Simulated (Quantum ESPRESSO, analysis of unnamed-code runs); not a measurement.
# V_N in BN (F-43m): configuration coordinates (+2/+1) (Quantum ESPRESSO), part 2 of 2

How strongly does a change of charge (+2/+1) at V_N couple to the lattice of BN (F-43m)? Model: a cell of 64 host atoms with 1 N taken out.

Quantum ESPRESSO 7.5; Quantum ESPRESSO plane-wave DFT, PBE, GBRV 1.5 PBE potentials; two charge states of a defect supercell and the line between their minima.

So far: Starting point; Relaxation at charge +2.

## Step 3: Relaxation at charge +1

Level of this step: Quantum ESPRESSO plane-wave DFT, PBE, GBRV 1.5 PBE potentials; relaxation of all atoms of a defect supercell at fixed charge in a uniform background (Quantum ESPRESSO).

The state with one electron more starts from the ideal cell with other random displacements.

pw.in reads:

```
&CONTROL
  calculation = 'relax'
  prefix = 'pwscf'
  outdir = './tmp'
  pseudo_dir = './pseudo'
  tprnfor = .true.
  disk_io = 'low'
  nstep = 90
  forc_conv_thr = 0.00047
  etot_conv_thr = 0.0001
/
&SYSTEM
  ibrav = 0
  nat = 63
  ntyp = 2
  ecutwfc = 45
  ecutrho = 360
  nbnd = 133
  occupations = 'smearing'
  smearing = 'fd'
  degauss = 0.00073499
  tot_charge = 1
  nosym = .true.
/
&ELECTRONS
  conv_thr = 6d-08
  electron_maxstep = 100
  mixing_beta = 0.5
/
&IONS
  ion_dynamics = 'bfgs'
/
ATOMIC_SPECIES
B     10.8100 b_pbe_v1.4.uspp.F.UPF
N     14.0070 n_pbe_v1.2.uspp.F.UPF
CELL_PARAMETERS angstrom
   7.2487577821    0.0000000000    0.0000000000
   0.0000000000    0.0000000000   -7.2487577821
   0.0000000000    7.2487577821    0.0000000000
ATOMIC_POSITIONS crystal
B     -0.0011662096   -0.0019648813   -0.0028597356
B      0.0019998885    0.2488786689    0.2497088293
[... 3 atom lines left out ...]
N      0.1288882696    0.3773697376    0.1280717928
[... 4 atom lines left out ...]
B      0.2468680956    0.2520107763    0.4996551378
[... 6 atom lines left out ...]
B      0.2490477117    0.5001706742    0.2515379130
[... 11 atom lines left out ...]
N      0.3757836020    0.6244818464    0.6195917089
[... 2 atom lines left out ...]
B      0.5006920366    0.2468360717    0.2499885049
[... 22 atom lines left out ...]
B      0.5004437739    0.5006182582    0.5006140488
[... 6 atom lines left out ...]
N      0.8796719671    0.8766126442    0.8754488986
K_POINTS gamma
```

On the command line:

```console
OMP_NUM_THREADS=1 mpirun -n 4 pw.x -in pw.in > pw.out
```

What it wrote:

```text
[shortened: banners, details of potentials and solvers, and blank lines are left out]
[banner, memory and clock lines left out]
     gamma-point specific algorithms are used
     bravais-lattice index     =            0
     lattice parameter (alat)  =      13.6982  a.u.
     unit-cell volume          =    2570.3210 (a.u.)^3
     number of atoms/cell      =           63
     number of atomic types    =            2
     number of electrons       =       250.00
     number of Kohn-Sham states=          133
     kinetic-energy cutoff     =      45.0000  Ry
     charge density cutoff     =     360.0000  Ry
     scf convergence threshold =      6.0E-08
     mixing beta               =       0.5000
     number of iterations used =            8  plain     mixing
     energy convergence thresh.=      1.0E-04
     force convergence thresh. =      4.7E-04
     Exchange-correlation= SLA  PW   PBE  PBE
                           (   1   4   3   4   0   0   0)
     nstep                     =           90
     crystal axes: (cart. coord. in units of alat)
               a(1) = (   1.000000   0.000000   0.000000 )
               a(2) = (   0.000000   0.000000  -1.000000 )
               a(3) = (   0.000000   1.000000   0.000000 )
     PseudoPot. # 1 for B  read from file:
     b_pbe_v1.4.uspp.F.UPF
     Pseudo is Ultrasoft + core correction, Zval =  3.0
     PseudoPot. # 2 for N  read from file:
     n_pbe_v1.2.uspp.F.UPF
     Pseudo is Ultrasoft + core correction, Zval =  5.0
     atomic species   valence    mass     pseudopotential
     B                 3.00    10.81000     B ( 1.00)
     N                 5.00    14.00700     N ( 1.00)
     No symmetry found
[...]
new trust radius        =       0.0915639286 bohr
[...]
ATOMIC_POSITIONS (crystal)
B               -0.0001360220       -0.0001707980       -0.0017621314
[...]
Self-consistent Calculation
[...]
k = 0.0000 0.0000 0.0000 (  6567 PWs)   bands (ev):
[...]
the Fermi energy is    14.3639 ev
!    total energy              =    -834.99055217 Ry
[...]
convergence has been achieved in   6 iterations
     Forces acting on atoms (cartesian axes, Ry/au):
[...]
Total force =     0.007285     Total SCF correction =     0.000091
[...]
number of scf cycles    =   6
     number of bfgs steps    =   5
     energy             old  =    -834.9902689838 Ry
     energy             new  =    -834.9905521706 Ry
     CASE: energy            _new < energy            _old
     new trust radius        =       0.0027775199 bohr
[...]
ATOMIC_POSITIONS (crystal)
[...]
Self-consistent Calculation
[...]
k = 0.0000 0.0000 0.0000 (  6567 PWs)   bands (ev):
    -9.2451  -7.3924  -7.3919  -7.3913  -7.3582  -7.3577  -7.0348  -5.7586
[...]
the Fermi energy is    14.3614 ev
!    total energy              =    -834.99061338 Ry
[...]
convergence has been achieved in   6 iterations
     Forces acting on atoms (cartesian axes, Ry/au):
     atom    1 type  1   force =    -0.00001365   -0.00010818    0.00014849
[...]
Total force =     0.001606     Total SCF correction =     0.000021
[...]
bfgs converged in   8 scf cycles and   7 bfgs steps
[...]
End of BFGS Geometry Optimization
     Final energy             =    -834.9906133771 Ry
[...]
ATOMIC_POSITIONS (crystal)
B                0.0000279100        0.0000120745       -0.0003094495
```

Step by step:

```tsv
step	energy less that of the first step (eV)
0	0.0000
1	-0.9980
2	-1.1231
3	-1.1805
4	-1.1951
5	-1.1989
6	-1.1996
7	-1.1998
```

The atoms that moved most (Å):

```tsv
atom	dx	dy	dz	length
B18	-0.057	-0.079	-0.064	0.117
B11	-0.043	0.067	0.081	0.113
B56	0.063	0.059	-0.062	0.106
B33	0.061	-0.067	0.042	0.100
N21	0.031	0.047	0.005	0.057
B16	-0.035	0.013	-0.022	0.043
N52	-0.039	0.000	0.019	0.043
N45	-0.019	-0.036	0.004	0.040
```

Levels next to the filling edge at the end (bands from 1, the run's own zero):

```tsv
spin	band	energy (eV)	filled by count
both	121	8.921	yes
both	122	10.535	yes
both	123	10.535	yes
both	124	10.535	yes
both	125	10.763	yes
both	126	15.441	no
both	127	15.441	no
both	128	15.602	no
both	129	15.606	no
both	130	15.606	no
```

First to last step the energy falls by 1.200 eV; the largest move, 0.12 Å, is that of B18.

## Step 4: Single points along the line

The straight line between the two minima reduces the change of structure to one coordinate; points past both ends test how harmonic the wells are.

R(λ) = R₀ + λ (R₁ − R₀), centre of mass held: λ = 0 is the minimum of charge +1, λ = 1 that of charge +2. One of the runs, charge +2 at λ = 0:

pw.in reads:

```
&CONTROL
  calculation = 'scf'
  prefix = 'pwscf'
  outdir = './tmp'
  pseudo_dir = './pseudo'
  tprnfor = .true.
  disk_io = 'low'
/
&SYSTEM
  ibrav = 0
  nat = 63
  ntyp = 2
  ecutwfc = 45
  ecutrho = 360
  nbnd = 133
  occupations = 'smearing'
  smearing = 'fd'
  degauss = 0.00073499
  nspin = 2
  starting_magnetization(1) = 0.1667
  starting_magnetization(2) = 0.1
  tot_magnetization = 1
  tot_charge = 2
  nosym = .true.
/
&ELECTRONS
  conv_thr = 6d-08
  electron_maxstep = 100
  mixing_beta = 0.3
  startingpot = 'file'
  startingwfc = 'file'
/
ATOMIC_SPECIES
B     10.8100 b_pbe_v1.4.uspp.F.UPF
N     14.0070 n_pbe_v1.2.uspp.F.UPF
CELL_PARAMETERS angstrom
   7.2487577821    0.0000000000    0.0000000000
   0.0000000000    0.0000000000   -7.2487577821
   0.0000000000    7.2487577821    0.0000000000
ATOMIC_POSITIONS crystal
B      0.0000279100    0.0000120745   -0.0003094495
B     -0.0000677156    0.2505360947    0.2502531820
[... 8 atom lines left out ...]
B      0.2408843252    0.2408698463    0.5088388853
[... 1 atom line left out ...]
N      0.1265330585    0.3750513804    0.6232254280
[... 4 atom lines left out ...]
B      0.2411434759    0.5090442264    0.2406963169
[... 11 atom lines left out ...]
N      0.3750764024    0.6235615403    0.6231578222
[... 2 atom lines left out ...]
B      0.5090739850    0.2410412231    0.2407300612
[... 22 atom lines left out ...]
B      0.5092003751    0.5091175939    0.5087250278
[... 6 atom lines left out ...]
N      0.8750584847    0.8750185218    0.8746839710
K_POINTS gamma
```

What it wrote:

```text
[shortened: banners, details of potentials and solvers, and blank lines are left out]
[banner, memory and clock lines left out]
     gamma-point specific algorithms are used
     bravais-lattice index     =            0
     lattice parameter (alat)  =      13.6982  a.u.
     unit-cell volume          =    2570.3210 (a.u.)^3
     number of atoms/cell      =           63
     number of atomic types    =            2
     number of electrons       =       249.00 (up: 125.00, down: 124.00)
     number of Kohn-Sham states=          133
     kinetic-energy cutoff     =      45.0000  Ry
     charge density cutoff     =     360.0000  Ry
     scf convergence threshold =      6.0E-08
     mixing beta               =       0.3000
     number of iterations used =            8  plain     mixing
     Exchange-correlation= SLA  PW   PBE  PBE
                           (   1   4   3   4   0   0   0)
     crystal axes: (cart. coord. in units of alat)
[...]
total energy              =    -835.30125033 Ry
     estimated scf accuracy    <       2.37656805 Ry
     total magnetization       =     1.00 Bohr mag/cell
[...]
iteration # 20     ecut=    45.00 Ry     beta= 0.30
[...]
k = 0.0000 0.0000 0.0000 (  6567 PWs)   bands (ev):
    -9.2043  -7.3979  -7.3973  -7.3967  -7.2948  -7.2943  -6.9683  -5.8048
[...]
k = 0.0000 0.0000 0.0000 (  6567 PWs)   bands (ev):
    -9.1870  -7.3775  -7.3769  -7.3763  -7.2853  -7.2848  -6.9501  -5.7820
[...]
the spin up/dw Fermi energies are    11.0307   10.6592 ev
!    total energy              =    -835.77650932 Ry
     estimated scf accuracy    <       0.00000002 Ry
[...]
total magnetization       =     1.00 Bohr mag/cell
     absolute magnetization    =     1.06 Bohr mag/cell
     convergence has been achieved in  20 iterations
     Forces acting on atoms (cartesian axes, Ry/au):
     atom    1 type  1   force =    -0.00266463   -0.00280679    0.00280280
[...]
Total force =     0.238913     Total SCF correction =     0.000216
```

Energies over each state's relaxed minimum (eV):

```tsv
λ	Q (amu½ Å)	charge +2	charge +1
-0.4	-0.365	0.9238 *	0.1040
0	0.000	0.7120	0.0000
0.5	0.456	0.1739	0.1525
1	0.912	0.0000	0.5728
1.4	1.276	0.1040	1.0613
```

A star marks a point with partly filled levels or a much changed spin density, which may lie on another state.

## Step 5: Configuration-coordinate diagram

Each curve is fitted by a parabola E = ½ Ω² Q² through its minimum; S = relaxation energy / ħΩ. Starred points are left out of the fits.

ΔQ = 0.912 amu½ Å, ΔR = 0.277 Å, modal mass 10.8 amu.

```tsv
state	ħΩ (meV)	relaxation energy (eV)	S	largest miss (meV)
charge +2	84.5	0.712	8.43	9.6
charge +1	74.3	0.573	7.70	23.5
```

## Step 6: Results

```yaml
delta_q: 0.91 amu½ Å
relaxation_energy_of_charge_plus_2: 0.71 eV
relaxation_energy_of_charge_plus_1: 0.57 eV
huang_rhys_factor_of_charge_plus_1: 7.7
```

The change of charge moves the atoms by ΔQ = 0.91 amu½ Å, and the cell's lattice takes up 0.71 eV (charge +2) and 0.57 eV (charge +1). From the minimum of charge +1 to that of charge +2 the largest moves are 0.13 to 0.14 Å, by 4 B atoms, 1.7 Å from the defect's centre. These are differences at fixed charge from uncorrected cell energies; ions beyond the cell can't answer, so in an ionic host they are too small. No level is placed here, since that needs the host's edges and a correction. Limits: one start from small random displacements, which can miss a deeper distorted minimum; one cell of 63 atoms at the zone centre, images 7.2 Å apart; that one point can miss the host's band edges, so a level near an edge may be bound by the sampling alone; PBE makes the gap too small and tends to spread out bound carriers.

[Logs are printed without paths, hosts, clocks, repeated set-up lines and the standing remarks that a program may print on its own settings, such as how far it seeks lower states.]

[Hosts, paths, dates, database ids (printed as entryN), source tags and the programs' standing remarks are cut or masked in the printed files.]
